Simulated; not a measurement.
Consider Ir/1 ML Cr on Ir(111), hcp site, 2 substrate layers.

The cell holds 8 atoms: 6 Ir and 2 Cr. Its edges and angles: a = 2.709 Å, b = 5.418 Å, c = 20.452 Å, α = 90.0°, β = 90.0°, γ = 120.0°. pseudomorphic film on a typed substrate lattice, hard-sphere layer spacings, unrelaxed, 14 A of vacuum. Vacuum lies along c.

```xyz
8
Lattice="2.7091 0.0000 0.0000 -2.7091 4.6922 0.0000 0.0000 0.0000 20.4520" Properties=species:S:1:pos:R:3
Ir    0.0000    0.0000    7.0000
Ir   -1.3545    2.3461    7.0000
Ir    1.3545    0.7820    9.2119
Ir    0.0000    3.1282    9.2119
Cr    0.0000    0.0000   11.3320
Cr   -1.3545    2.3461   11.3320
Ir    1.3545    0.7820   13.4519
Ir    0.0000    3.1282   13.4519
```

Computed with an electronic-structure code: PBE; plane-wave spin-polarised DFT, collinear, PAW, self-consistent single point; PAW set soft_1. Settings: cutoff 420 eV, 16×8×1 k-mesh, Fermi-Dirac occupations, smearing width 0.1 eV, search for lower states off, initial order antiferro q=(0,1/2,0) +-, supercell matrix ([1, 0, 0], [0, 2, 0], [0, 0, 1]), start orbitals atoms, PAW set soft 1, starting moments 0 0 0 0 2.5 -2.5 0 0 μB. Functional: PBE. The program's own search for lower states was off in the run that this rests on.

**Question.** Predict the site moment.

Opposed moments of equal size cancel, so the cell has no net moment. Symmetry leaves 4 kinds of site among the 8 atoms, and equivalent atoms carry values of equal size. Of the site moment by atom, the largest in size is 0.575 μB, on Cr5.

Site moment by atom:

| atom | site moment (μB) |
| --- | --- |
| Ir1 | 0.014 |
| Ir2 | -0.014 |
| Ir3 | -0.025 |
| Ir4 | 0.025 |
| Cr5 | 0.575 |
| Cr6 | -0.575 |
| Ir7 | -0.016 |
| Ir8 | 0.016 |

[Logs and program files are shortened in this print: banners, set-up blocks, solver, clock and traceback lines can be left out without a mark of their own.]

Cost of the run (SCF, PBE, spin-polarised, CrIr3, 8 atoms, k-mesh 16×8×1, cutoff 420 eV): 45 s of wall time on 4 threads of Arm Neoverse V1, shared host.

[Logs are printed without paths, hosts, clocks, repeated set-up lines and the standing remarks that a program may print on its own settings, such as how far it seeks lower states.]

[Hosts, paths, dates, database ids (printed as entryN), source tags and the programs' standing remarks are cut or masked in the printed files.]

[Where a cell is said to come from a database of computed structures, the database is the Materials Project.]
